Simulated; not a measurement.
## Gap series from Pb(111) / 4.0 Å vacuum / Pb(111)

Aim: how fast does the conductance fall with the vacuum gap, starting from Pb(111) / 4.0 Å vacuum / Pb(111)?

Main program and level: unnamed code; plane-wave DFT, PBE, PAW files; density and current solved under bias between two reservoirs (Landauer), atoms on ideal sites; PAW set soft_1.

**1. The structure**

The cell holds 20 atoms: 20 Pb. Cell: a = 3.501 Å, b = 3.501 Å, c = 69.450 Å, α = 90.0°, β = 90.0°, γ = 120.0°. It derives from Pb. Regions: left lead, 10 atoms (10 Pb); right lead, 10 atoms (10 Pb). Vacuum lies along c.

**2. Gap of 4.0 Å**

The density is solved on a 6×6 mesh with one point along the slab's normal, since vacuum closes the cell; the transmission takes a finer 14×14 mesh, because tunnelling weighs small parts of the zone. The current is taken at 300 K, and the energy step of 0.036 eV resolves that Fermi function; the density is filled with the wider smearing of 0.1 eV, which the coarser mesh needs. The outer part of each lead acts as a reservoir.

input.yaml

```yaml
crystal:
  lattice:
    - [3.5007442523, 0.0, 0.0]
    - [-1.7503721261, 3.0317334546, 0.0]
    - [0.0, 0.0, 69.4502228287]
  atoms:
    - { symbol: Pb, position: [0.0, 0.0, 0.1007916133] }
    - { symbol: Pb, position: [0.3333333333, 0.6666666667, 0.1419483669] }
    - { symbol: Pb, position: [0.6666666667, 0.3333333333, 0.1831051206] }
    - { symbol: Pb, position: [0.0, 0.0, 0.2242618742] }
    - { symbol: Pb, position: [0.3333333333, 0.6666666667, 0.2654186279] }
    - { symbol: Pb, position: [0.6666666667, 0.3333333333, 0.3065753816] }
    - { symbol: Pb, position: [0.0, 0.0, 0.3477321352] }
    - { symbol: Pb, position: [0.3333333333, 0.6666666667, 0.3888888889] }
    - { symbol: Pb, position: [0.6666666667, 0.3333333333, 0.4300456426] }
    - { symbol: Pb, position: [0.0, 0.0, 0.4712023962] }
    - { symbol: Pb, position: [0.6666666667, 0.3333333333, 0.5287976038] }
    - { symbol: Pb, position: [0.0, 0.0, 0.5699543574] }
    - { symbol: Pb, position: [0.3333333333, 0.6666666667, 0.6111111111] }
    - { symbol: Pb, position: [0.6666666667, 0.3333333333, 0.6522678648] }
    - { symbol: Pb, position: [0.0, 0.0, 0.6934246184] }
    - { symbol: Pb, position: [0.3333333333, 0.6666666667, 0.7345813721] }
    - { symbol: Pb, position: [0.6666666667, 0.3333333333, 0.7757381258] }
    - { symbol: Pb, position: [0.0, 0.0, 0.8168948794] }
    - { symbol: Pb, position: [0.3333333333, 0.6666666667, 0.8580516331] }
    - { symbol: Pb, position: [0.6666666667, 0.3333333333, 0.8992083867] }
kpoints:
  mp_grid: { grid: [6, 6, 1] }
hamiltonian:
  xc: pbe
  pseudopotentials: { kind: paw, paw: { folder: soft_1 } }
scf:
  occupations: { method: fermi_dirac, width: 0.1 }
  max_iter: 80
output:
  current_voltage:
    leads: [[4, 5], [14, 15]]
    bias: [0.4, 0.8]
    kmesh: [14, 14]
    de: 0.036
    electrode_ends: [9, 10]
  write_potential: true
  write_density: true
  volumetric_format: npy
  elf: true
```

Started as:

```bash
> dft run input.yaml --threads 4 --pin off --max-ram 15360MiB --backend cpu --events-out ev --progress --plain --runs-dir out
```

Numbers of over 12 decimals in the logs are rounded to 6 here.

Output:

```text
Engine: dft, aarch64-unknown-linux-gnu
Pseudopotentials: kind: paw
Pseudopotential: Pb, paw, valence charge 14, recommended cutoff 420 eV (normal), soft_1/Pb.paw
Functional definition: PBE
  parameter kappa = 0.804
  parameter beta = 0.066725
  exchange = pbe_x(kappa = kappa, mu = beta*pi^2/3)
  correlation = pbe_c(beta = beta)
Crystal: 20 atoms, lattice volume = 737.098 Å³
Basis set: ecut = 420 eV, 14339 PW (Γ)
Bands: 168, of which v1, the nominal top of the filled ones, is band 140 counted from 1 (139 counted from 0)
Symmetry: 12 space group operations
Space group: P-3m1 (ITA 164), of the structure as read, at distance tolerance 9.0e-5 Å
k-points: 7 of 36
Non-local potential: Pb, projectors of the file, l = 0: 2, l = 1: 2, l = 2: 2, l = 3: 1
PAW form: soft (Blöchl's): semilocal exchange-correlation on the pseudo side does not see the compensation charge
PAW one-centre angular grid: Pb, 590 points (default); XC on 64 Gauss nodes
Initial density: superposition of atomic densities (neutral atoms: chi_scale 0, normalization atom)
Initial wavefunctions: pseudopotential atomic-orbital guess
Functional: x = pbe(κ = 0.804, μ = 0.219515), c = pbe(β = 0.066725)
iter 1 solved again at ethr=9.78e-4 eV; its pass at ethr=3.10e-3 eV (dr2=2.74e0 eV) is discarded
SCF iter   1: F=—  HF=-238175.817730 eV  |F-HF|=—  |Δ(HF+E_count)|=         —  Δρ=7.44e-3  dr2=2.85e0  ethr=9.78e-4  ⟨swp⟩=1.1  Hψ=6350  notcnv=0
preconditioner: auto → LDOS  [metal: Δε(μ)=0.045 eV  Ē_g=15.788 eV  σ=0.100 eV  W_gap=0.11  n_scr=188 (ndim 8)  ℏωp=22.9 eV  f_vac=0.149  D(μ)=13.89/eV (n_scr^D=40)  β→1.0]
SCF iter   2: F=—  HF=-238175.546497 eV  |F-HF|=—  |Δ(HF+E_count)|=   2.71e-1  Δρ=4.99e-3  dr2=1.32e-1  ethr=9.78e-4  ⟨swp⟩=4.3  Hψ=2521  notcnv=0
SCF iter   3: F=—  HF=-238175.534055 eV  |F-HF|=—  |Δ(HF+E_count)|=   1.24e-2  Δρ=1.74e-3  dr2=3.80e-2  ethr=4.70e-5  ⟨swp⟩=2.0  Hψ=2382  notcnv=0  defer=22
SCF iter   4: F=—  HF=-238175.523795 eV  |F-HF|=—  |Δ(HF+E_count)|=   1.03e-2  Δρ=5.66e-4  dr2=3.65e-3  ethr=1.36e-5  ⟨swp⟩=2.1  Hψ=1991  notcnv=0  defer=22
SCF iter   5: F=—  HF=-238175.522847 eV  |F-HF|=—  |Δ(HF+E_count)|=   9.47e-4  Δρ=1.86e-4  dr2=7.65e-4  ethr=1.30e-6  ⟨swp⟩=2.0  Hψ=2155  notcnv=0  defer=22
SCF iter   6: F=—  HF=-238175.522734 eV  |F-HF|=—  |Δ(HF+E_count)|=   1.13e-4  Δρ=1.66e-5  dr2=5.65e-6  ethr=2.73e-7  ⟨swp⟩=2.3  Hψ=2035  notcnv=0  defer=22
SCF iter   7: F=—  HF=-238175.522934 eV  |F-HF|=—  |Δ(HF+E_count)|=   2.00e-4  Δρ=4.02e-6  dr2=3.36e-7  ethr=2.02e-9  ⟨swp⟩=2.4  Hψ=2183  notcnv=0  defer=10
SCF iter   8: F=-238175.522934 eV  HF=-238175.522934 eV  |F-HF|=6.59e-8  |Δ(HF+E_count)|=   1.99e-8  Δρ=2.07e-6  dr2=8.01e-8  ethr=3.57e-11  ⟨swp⟩=7.6  Hψ=4530  notcnv=0
SCF 1 converged in 8 iterations: F = -238175.522934 eV  dr2 = 8.01e-8
  greatest PAW one-centre occupation: 0.979 electrons in one spin orbital (limit 2), on the Pb atom at site 10 (counted from 0), in its partial waves of l = 2
bias +0 V, iteration  1: dr2 2.12e-2 eV, mean Fermi level 8.6127 eV
bias +0 V, iteration  2: dr2 6.35e-4 eV, mean Fermi level 8.6132 eV
bias +0 V, iteration  3: dr2 6.06e-5 eV, mean Fermi level 8.6131 eV
bias +0 V, iteration  4: dr2 3.53e-6 eV, mean Fermi level 8.6132 eV
bias +0 V, iteration  5: dr2 2.59e-7 eV, mean Fermi level 8.6132 eV
bias +0 V, iteration  6: dr2 1.78e-8 eV, mean Fermi level 8.6132 eV
bias +0.4 V, iteration  1: dr2 6.80e1 eV, mean Fermi level 8.6037 eV
bias +0.4 V, iteration  2: dr2 6.61e0 eV, mean Fermi level 8.6112 eV
bias +0.4 V, iteration  3: dr2 4.07e-3 eV, mean Fermi level 8.6106 eV
bias +0.4 V, iteration  4: dr2 2.23e-4 eV, mean Fermi level 8.6103 eV
bias +0.4 V, iteration  5: dr2 2.41e-5 eV, mean Fermi level 8.6102 eV
bias +0.4 V, iteration  6: dr2 1.56e-6 eV, mean Fermi level 8.6102 eV
bias +0.4 V, iteration  7: dr2 5.27e-8 eV, mean Fermi level 8.6102 eV
bias +0.8 V, iteration  1: dr2 1.22e-2 eV, mean Fermi level 8.6078 eV
bias +0.8 V, iteration  2: dr2 5.65e-4 eV, mean Fermi level 8.6089 eV
bias +0.8 V, iteration  3: dr2 2.99e-5 eV, mean Fermi level 8.6094 eV
bias +0.8 V, iteration  4: dr2 4.63e-6 eV, mean Fermi level 8.6094 eV
bias +0.8 V, iteration  5: dr2 8.83e-8 eV, mean Fermi level 8.6094 eV
transmission: 78 of 744 steps passed
transmission: 155 of 744 steps passed
[...]
transmission: 744 of 744 steps passed
WARN: The output density's exchange-correlation potential varies sharply where the density is thin. Do not read a vacuum level from v_tot or v_xc, or from such a field of the output density. On a cell that repeats whose density bears no net charge and no dipole along the vacuum's axis use v_es (v_loc + v_h of the components); under efield.dipole_correction with no amplitude use v_es + v_field, which holds any externa [...]
SCF converged after 8 iterations
Free energy (F): -238175.522934 eV
Harris-Foulkes:  -238175.522934 eV  (|F-HF|=6.59e-8)
Internal energy: -238175.081055 eV  (E = F + TS)
E sigma→0 (E₀):  -238175.301994 eV
Entropy (-TS):   -0.441879 eV (-22.094 meV/atom)
Fermi energy:    8.609796 eV
--- Per-component energies (eV) ---
  E_band       = -1416.320883
  E_kinetic    = 5864.727654
  E_local      = -202450.285194  (includes V_loc(G=0)·N_el)
  E_nonlocal   = 6102.475724
  E_hartree    = 98608.447616
  E_xc         = -4116.779200
  E_vxc        = -2760.495996  (∫ρ·V_xc dr)
  E_paw        = -207861.038295  (= ΣΔE_a)
  E_vpaw       = -5389.554770  (= ΣTr[D̂ρ^β])
  E_aug_tail   = -0.000128  (compensation charges beyond the density's cutoff)
  E_ewald      = 65677.370768
  E_smearing   = -0.441879  (= −TS)
  E_closure    = -0.000000  (closes the sum)
  Σ components = -238175.522934   (vs F -238175.522934, Δ=0.00e0)
--- Band table (eV; the first three rows and the last of 7) ---
  k-point 0: bands = [... 136 lower, 12.3167, 12.9316, 13.3318, 14.0724, 14.1208, 14.1208, 14.1217, 14.1217, ... 24 higher]
  k-point 1: bands = [... 136 lower, 10.7733, 10.7993, 10.9988, 11.0487, 11.1781, 11.3012, 11.4639, 11.5610, ... 24 higher]
  k-point 2: bands = [... 136 lower, 7.7798, 7.9836, 8.0598, 8.1455, 8.5305, 8.6311, 8.7087, 8.7822, ... 24 higher]
  k-point 6: bands = [... 136 lower, 6.5397, 6.5397, 6.9376, 6.9376, 6.9397, 6.9691, 7.2178, 7.2178, ... 24 higher]
--- Current–voltage curve ---
  leads      : [4, 5] from 7.00 to 32.73 and [14, 15] from 36.73 to 62.45 Å, reservoirs outside 23.37 and 46.08
  electrodes : end at 32.73 and 36.73 Å
  density    : 213 bands, filled at a thermal energy of 1.000e-1 eV; current at 300 K
  bias (V)   current (A)   every other point   every other energy   edges, levels   drop (V)   electrons moved   misfit (meV)   iterations
        +0      0.0000e0            0.0000e0             0.0000e0        0.0000e0     +0.000            0.00e0            4.7   6
      +0.4     1.8878e-5           2.0088e-5            1.8878e-5      4.9322e-10     +0.278           8.29e-3           27.6   7
      +0.8     3.6304e-5           3.8745e-5            3.6303e-5      6.6785e-10     +0.550           1.59e-2           52.5   5
  At 0 V the conductance is 4.8412e-5 S, 4.5614e14 S/m².
```

Wall time 4.8 min (4 threads of Arm Neoverse V1, shared host); peak memory 4.1 GiB; 19 min of CPU time.

The column dr2 measures how far the density is from self-consistency, as an energy; F and HF (Harris–Foulkes) agree once it is small.

This step gave:

* free energy: -238175.5229 eV
* energy at zero smearing: -238175.3020 eV
* Fermi energy: 8.610 eV
* conductance at 0 V: 4.56e14 S/m²
* conductance at 0 V per cell: 0.6248 G₀
* current at 0.4 V: 1.89e-5 A
* voltage drop at 0.4 V: 0.2781 V
* current at 0.8 V: 3.63e-5 A
* voltage drop at 0.8 V: 0.5503 V
* cell area: 10.61 Å²
* I/V at the lowest positive bias, per cell: 0.6091 G₀

Cell area 10.613 Å². The current through one cell, I by bias:

| bias (V) | current through one cell, I (μA) |
| --- | --- |
| 0.000 | 0 |
| 0.400 | 18.9 |
| 0.800 | 36.3 |

Curves for up to five of the biases; the window between the two Fermi levels is ±V/2. Transmission per spin, zone mean against energy, zero at the mean Fermi level; read off at these points:

| energy (eV) | 0 V | 0.4 V | 0.8 V |
| --- | --- | --- | --- |
| -0.684 | - | - | 0.495 |
| -0.612 | - | - | 0.486 |
| -0.540 | - | - | 0.495 |
| -0.504 | - | - | 0.498 |
| -0.432 | - | 0.538 | 0.517 |
| -0.360 | - | 0.547 | 0.530 |
| -0.288 | 0.570 | 0.555 | 0.542 |
| -0.216 | 0.584 | 0.568 | 0.550 |
| -0.180 | 0.594 | 0.574 | 0.551 |
| -0.108 | 0.607 | 0.580 | 0.555 |
| -0.036 | 0.618 | 0.603 | 0.574 |
| 0.000 | 0.623 | 0.608 | 0.582 |
| 0.036 | 0.628 | 0.612 | 0.587 |
| 0.108 | 0.661 | 0.632 | 0.619 |
| 0.180 | 0.670 | 0.647 | 0.623 |
| 0.216 | 0.711 | 0.663 | 0.624 |
| 0.288 | 0.736 | 0.669 | 0.631 |
| 0.360 | - | 0.683 | 0.636 |
| 0.432 | - | 0.694 | 0.649 |
| 0.504 | - | - | 0.676 |
| 0.540 | - | - | 0.678 |
| 0.612 | - | - | 0.693 |
| 0.684 | - | - | 0.710 |

Table of open channels of the leads at 0 V, zone mean by energy, zero at the Fermi level:

| energy (eV) | channels left | channels right |
| --- | --- | --- |
| -0.288 | 1.17 | 1.17 |
| -0.252 | 1.17 | 1.17 |
| -0.216 | 1.23 | 1.23 |
| -0.180 | 1.23 | 1.23 |
| -0.144 | 1.23 | 1.23 |
| -0.108 | 1.23 | 1.23 |
| -0.072 | 1.29 | 1.29 |
| -0.036 | 1.29 | 1.29 |
| 0.000 | 1.29 | 1.29 |
| 0.036 | 1.29 | 1.29 |
| 0.072 | 1.35 | 1.35 |
| 0.108 | 1.26 | 1.26 |
| 0.144 | 1.26 | 1.26 |
| 0.180 | 1.29 | 1.29 |
| 0.216 | 1.35 | 1.35 |
| 0.252 | 1.35 | 1.35 |
| 0.288 | 1.35 | 1.35 |

The Hartree potential energy less that at 0 V, planar mean by z:

| z (Å) | 0.4 V (eV) | 0.8 V (eV) |
| --- | --- | --- |
| 0.0 | 0.00133 | -0.00653 |
| 2.5 | 0.101 | 0.191 |
| 5.0 | 0.191 | 0.373 |
| 7.5 | 0.201 | 0.402 |
| 10.0 | 0.198 | 0.398 |
| 12.5 | 0.196 | 0.392 |
| 15.0 | 0.180 | 0.362 |
| 17.5 | 0.164 | 0.323 |
| 20.0 | 0.152 | 0.302 |
| 22.5 | 0.139 | 0.279 |
| 25.0 | 0.134 | 0.269 |
| 27.5 | 0.117 | 0.238 |
| 30.0 | 0.114 | 0.238 |
| 32.5 | 0.141 | 0.289 |
| 35.0 | -0.0381 | -0.0758 |
| 37.5 | -0.136 | -0.254 |
| 40.0 | -0.112 | -0.217 |
| 42.5 | -0.107 | -0.212 |
| 45.0 | -0.140 | -0.270 |
| 47.5 | -0.150 | -0.298 |
| 50.0 | -0.161 | -0.324 |
| 52.5 | -0.170 | -0.340 |
| 55.0 | -0.188 | -0.377 |
| 57.5 | -0.198 | -0.398 |
| 60.0 | -0.203 | -0.403 |
| 62.5 | -0.205 | -0.407 |
| 65.0 | -0.169 | -0.347 |
| 67.5 | -0.0759 | -0.160 |

Electrostatic potential energy in the ca plane at fractional y = 0.000, with atoms of Pb within 0.2 Å of it. With pseudopotentials it is smooth inside the atoms' cores, unlike the true potential.

Ten even steps from '0' (-29 eV) to '9' (12 eV), each cell a mean:
```
99999999999850000279999999999999999999999999
99999998999973001589998899999998999999999999
88999887889987657899987789999877899999999999
68998866789999889999876678998766789999999999
68898765689999999999875578998755789999999999
78999877789998888999887778998877889999999999
89999988899986324789988889999888899999999999
99999999999861000379999999999999999999999999
99999999999840000179999999999999999999999999
```
Columns run along c (16.0 Å, from fractional 0.74 to 0.97 of the cell; values clipped at the 3rd and 97th percentile), rows up along a (3.5 Å). Atoms in or near the plane, at fractional coordinates: Pb at (0.82, 0.00).

ELF in the ca plane at fractional y = 0.000, with atoms of Pb within 0.2 Å of it. It is the smooth field of the valence electrons, not physical close to the nuclei.

Ten even steps from '0' (0.00) to '9' (0.43), each cell a mean:
```
43222344445798204986444432223455543210000000
65333566654689879975456654334567765321000000
77545778765468898754578776546778887421000000
87646789876445666544789987556799998631000000
98656899986444554435789987656899998631000000
87546788875456777644688887556788887531000000
76434677764579999864567765445677776421000000
54323455544689537985455543333456654311000000
33222334445796102986444332223445543210000000
```
Columns run along c (16.0 Å, from fractional 0.74 to 0.97 of the cell), rows up along a (3.5 Å). Atoms in or near the plane, at fractional coordinates: Pb at (0.82, 0.00).

Valence density in the ca plane at fractional y = 0.000, with atoms of Pb within 0.2 Å of it. It is the smooth field of the valence electrons, not physical close to the nuclei.

Ten steps, logarithmic in the rise over the least value, from '0' (0.0 e/Å³) to '9' (7.5 e/Å³), each cell a mean:
```
11111111111247998632111111111111110000000000
21111122211235776422122221111222210000000000
32111233321123443221223322112233221000000000
43222344432112222111234432222344321000000000
43222344432111221111234443222344321000000000
32212234322122332211233432212333321000000000
22111222221234565321122221111222211000000000
11111112111246887532111111111112110000000000
11111111111257999642111111111111110000000000
```
Columns run along c (16.0 Å, from fractional 0.74 to 0.97 of the cell), rows up along a (3.5 Å). Atoms in or near the plane, at fractional coordinates: Pb at (0.82, 0.00).

I/V at 0.4 V is 0.6091 G0 per cell.

By hand: at 0.8 V the transmission averages 0.586 per spin between −V/2 and V/2, so I ≈ G0 T V = 7.748×10⁻⁵ S × 0.586 × 0.8 V = 3.6e-5 A, against 3.6e-5 A from the program's sum.

(Continued in part 2 of 2.)

[Logs are printed without paths, hosts, clocks, repeated set-up lines and the standing remarks that a program may print on its own settings, such as how far it seeks lower states.]

[Hosts, paths, dates, database ids (printed as entryN), source tags and the programs' standing remarks are cut or masked in the printed files.]
